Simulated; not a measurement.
# Mo(100) / 4 layers V(100) / Mo(100): conductance against the set of pseudopotentials, part 2 of 2

A convergence study of Mo(100) / 4 layers V(100) / Mo(100) over the set of pseudopotentials.

unnamed code; plane-wave DFT, PBE, JTH PAW files; ballistic transport by layer matching (Landauer), zero bias (the session's first sound run).

So far, junction conductance per cell (G₀): step 2 (rung 1, PBE JTH) 0.895; step 3 (PBE norm-conserving, cutoff 1142.88 eV) 0.894. Also lead conductance per cell (G₀): step 2 1.66; step 3 1.66.

## 4. Rung 3, cutoff 1142.88 eV

This rung of a ladder sets the set of pseudopotentials to nc-standard, with a cutoff of 1142.88 eV.

This step: plane-wave DFT, PBE, norm-conserving files (standard); ballistic transport by layer matching (Landauer), zero bias.

Contents of input.yaml:

```yaml
crystal:
  lattice:
    - [3.147, 0.0, 0.0]
    - [0.0, 3.147, 0.0]
    - [0.0, 0.0, 21.3305564433]
  atoms:
    - { symbol: Mo, position: [0.0, 0.0, 0.0368837073] }
    - { symbol: Mo, position: [0.5, 0.5, 0.1106511218] }
    - { symbol: Mo, position: [0.0, 0.0, 0.1844185364] }
    - { symbol: Mo, position: [0.5, 0.5, 0.258185951] }
    - { symbol: Mo, position: [0.0, 0.0, 0.3319533655] }
    - { symbol: V, position: [0.5, 0.5, 0.4016278046] }
    - { symbol: V, position: [0.0, 0.0, 0.4672092682] }
    - { symbol: V, position: [0.5, 0.5, 0.5327907318] }
    - { symbol: V, position: [0.0, 0.0, 0.5983721954] }
    - { symbol: Mo, position: [0.5, 0.5, 0.6680466345] }
    - { symbol: Mo, position: [0.0, 0.0, 0.741814049] }
    - { symbol: Mo, position: [0.5, 0.5, 0.8155814636] }
    - { symbol: Mo, position: [0.0, 0.0, 0.8893488782] }
    - { symbol: Mo, position: [0.5, 0.5, 0.9631162927] }
kpoints:
  mp_grid: { grid: [10, 10, 2] }
hamiltonian:
  xc: pbe
  pseudopotentials: { kind: nc, accuracy: standard }
scf:
  occupations: { method: fermi_dirac, width: 0.1 }
output:
  transmission:
    leads: [[0, 1]]
    kmesh: [16, 16]
    e_range: [-0.27, 0.27]
    de: 0.036
```

Started as:

```bash
$ dft run input.yaml --threads 4 --pin off --max-ram 8192MiB --backend cpu --events-out ev --progress --plain --runs-dir out
```

Numbers of over 12 decimals in the logs are rounded to 6 here.

What it wrote:

```text
[...]
Crystal: 14 atoms, lattice volume = 211.249 Å³
Basis set: ecut = 1142.878222 eV, 18645 PW (Γ)
Bands: 116, of which v1, the nominal top of the filled ones, is band 96 counted from 1 (95 counted from 0)
Symmetry: 16 space group operations
[...]
k-points: 42 of 200
[...]
--- Transmission ---
  basis      : 241 plane waves across, 59 finite elements along
  points     : 45, standing for a mesh of 16 x 16
[...]
filled         : 16.1 meV under the level at which it is neutral
    channels       : 1.632812e0 a spin
[...]
slowest decay  : 0.0291 /Å at (0.3750, 0.3750)
  junction   : crystal 0 to crystal 0, 0.40 to 20.16 Å
    transmission   : 8.818174e-1 a spin
[...]
resistance     : 6.6119e-4 Ω µm² beyond half of each lead's own
[key lines of the parts left out:]
SCF converged after 17 iterations
Free energy (F): -27157.995513 eV
Fermi energy:    19.998374 eV
```

It took 8.7 min on 4 threads of Intel Xeon Platinum 8259CL at 2.50GHz (Skylake/Cascade Lake), shared host; peak memory 3.5 GiB; 31 min of CPU time.

This step gave:

* free energy: -27157.9955 eV
* energy at zero smearing: -27157.8187 eV
* step of the lead's potential: 3.8 meV
* estimated errors of the lead's conductance: 0, 10.1, 0.5 % (band edges, k-mesh, distance from neutral)
* lead conductance per cell: 1.661 G₀
* conductance of the junction: 6.99e14 S/m²
* junction conductance per cell: 0.8935 G₀
* estimated errors of the junction's conductance: 0, 0, 14, 1.1, 0.3 % (energy step, band edges, k-mesh, leads' steps, distance from neutral)
* area resistance that the stack adds (contact term taken off, spin by spin): 0.6612 fΩ m²

Per spin. Table of transmission, zone mean by energy, zero at the Fermi level:

```csv
energy (eV),"transmission, zone mean"
-0.270,0.918
-0.234,0.916
-0.198,0.896
-0.162,0.884
-0.126,0.891
-0.090,0.906
-0.054,0.900
-0.018,0.913
0.018,0.882
0.054,0.890
0.090,0.900
0.126,0.856
0.162,0.861
0.198,0.835
0.234,0.873
0.270,0.864
```

The conductance of the junction is 7.0e14 S/m², 0.066 % under the 7.0e14 S/m² of the last finished run, within the error estimates, leads' steps apart, of 14 and 14 %.

## 5. Rung 4, cutoff 840 eV

This rung of a ladder sets the set of pseudopotentials to dft, with a cutoff of 840 eV.

This step: plane-wave DFT, PBE, PAW files; ballistic transport by layer matching (Landauer), zero bias.

Edit input.yaml of step 4 so:

```diff
@@ -24,3 +24,3 @@
   xc: pbe
-  pseudopotentials: { kind: nc, accuracy: standard }
+  pseudopotentials: { kind: paw, source: dft }
 scf:
```

What it wrote:

```text
[...]
Crystal: 14 atoms, lattice volume = 211.249 Å³
Basis set: ecut = 840 eV, 11789 PW (Γ)
Bands: 116, of which v1, the nominal top of the filled ones, is band 96 counted from 1 (95 counted from 0)
Symmetry: 16 space group operations
[...]
k-points: 42 of 200
[...]
--- Transmission ---
  basis      : 177 plane waves across, 51 finite elements along
  points     : 45, standing for a mesh of 16 x 16
[...]
filled         : 16.4 meV under the level at which it is neutral
    channels       : 1.632812e0 a spin
[...]
slowest decay  : 0.0221 /Å at (0.3750, 0.3750)
  junction   : crystal 0 to crystal 0, 0.54 to 20.30 Å
    transmission   : 8.836812e-1 a spin
[...]
resistance     : 6.5893e-4 Ω µm² beyond half of each lead's own
[key lines of the parts left out:]
SCF converged after 12 iterations
Free energy (F): -61218.809423 eV
Fermi energy:    19.786114 eV
```

Run time: 4.9 min. Hardware: 4 threads; peak memory 3 GiB.

This step gave:

```
free energy                                                                : -61218.8094 eV
energy at zero smearing                                                    : -61218.6323 eV
Fermi energy                                                               : 19.79 eV
step of the lead's potential                                               : 4.6 meV
estimated errors of the lead's conductance                                 : 0, 10.2, 0.5 % (band edges, k-mesh, distance from neutral)
lead conductance per cell                                                  : 1.663 G₀
conductance of the junction                                                : 7.00e14 S/m²
junction conductance per cell                                              : 0.8953 G₀
estimated errors of the junction's conductance                             : 0, 0, 14, 1.4, 0.2 % (energy step, band edges, k-mesh, leads' steps, distance from neutral)
area resistance that the stack adds (contact term taken off, spin by spin) : 0.6589 fΩ m²
```

The conductance of the junction is 7.0e14 S/m², 0.20 % over the 7.0e14 S/m² of the last finished run, within the error estimates, leads' steps apart, of 14 and 14 %.

## 6. Cost and result by level

Times are for 4 threads of Intel Xeon Platinum 8259CL at 2.50GHz (Skylake/Cascade Lake), shared host. Results by setting:

```csv
no.,rung,conductance of the junction (S/m²),"area resistance that the stack adds (contact term taken off, spin by spin) (fΩ m²)",time,memory (GiB)
1,jth,7.00e14,0.6574,25 min,6.7
2,nc-default,7.00e14,0.6610,9 min,3.7
3,nc-standard,6.99e14,0.6612,8.7 min,3.5
4,dft,7.00e14,0.6589,4.9 min,3.0
```

The runs together. The transmission, zone mean by energy, zero at the Fermi level:

```csv
energy (eV),jth,nc-default,nc-standard,dft
-0.270,0.920,0.918,0.918,0.920
-0.234,0.918,0.917,0.916,0.919
-0.198,0.898,0.896,0.896,0.897
-0.162,0.887,0.886,0.884,0.888
-0.126,0.892,0.928,0.891,0.923
-0.090,0.910,0.905,0.906,0.908
-0.054,0.902,0.900,0.900,0.901
-0.018,0.915,0.914,0.913,0.915
0.018,0.885,0.882,0.882,0.884
0.054,0.892,0.890,0.890,0.892
0.090,0.900,0.905,0.900,0.906
0.126,0.858,0.880,0.856,0.886
0.162,0.864,0.867,0.861,0.870
0.198,0.841,0.835,0.835,0.837
0.234,0.862,0.872,0.873,0.866
0.270,0.865,0.865,0.864,0.866
```

## 7. Results

| Item | Value |
| --- | --- |
| conductance, set of pseudopotentials jth | 0.7005×10¹⁵ S/m² |
| conductance, set of pseudopotentials nc-default | 0.6995×10¹⁵ S/m² |
| conductance, set of pseudopotentials nc-standard | 0.6990×10¹⁵ S/m² |
| conductance, set of pseudopotentials dft | 0.7004×10¹⁵ S/m² |

What this shows: Over the ladder the conductance spans 0.20 %. The choices span 0.20 % in the conductance and a factor of 5.2 in time; none of them is the reference. The program's error estimate for the conductance, leads' steps apart, is near 14 %. V(100) is stretched by 4.0 % in plane to fit Mo(100), at its own atomic volume.

[Logs are printed without paths, hosts, clocks, repeated set-up lines and the standing remarks that a program may print on its own settings, such as how far it seeks lower states.]

[Hosts, paths, dates, database ids (printed as entryN), source tags and the programs' standing remarks are cut or masked in the printed files.]
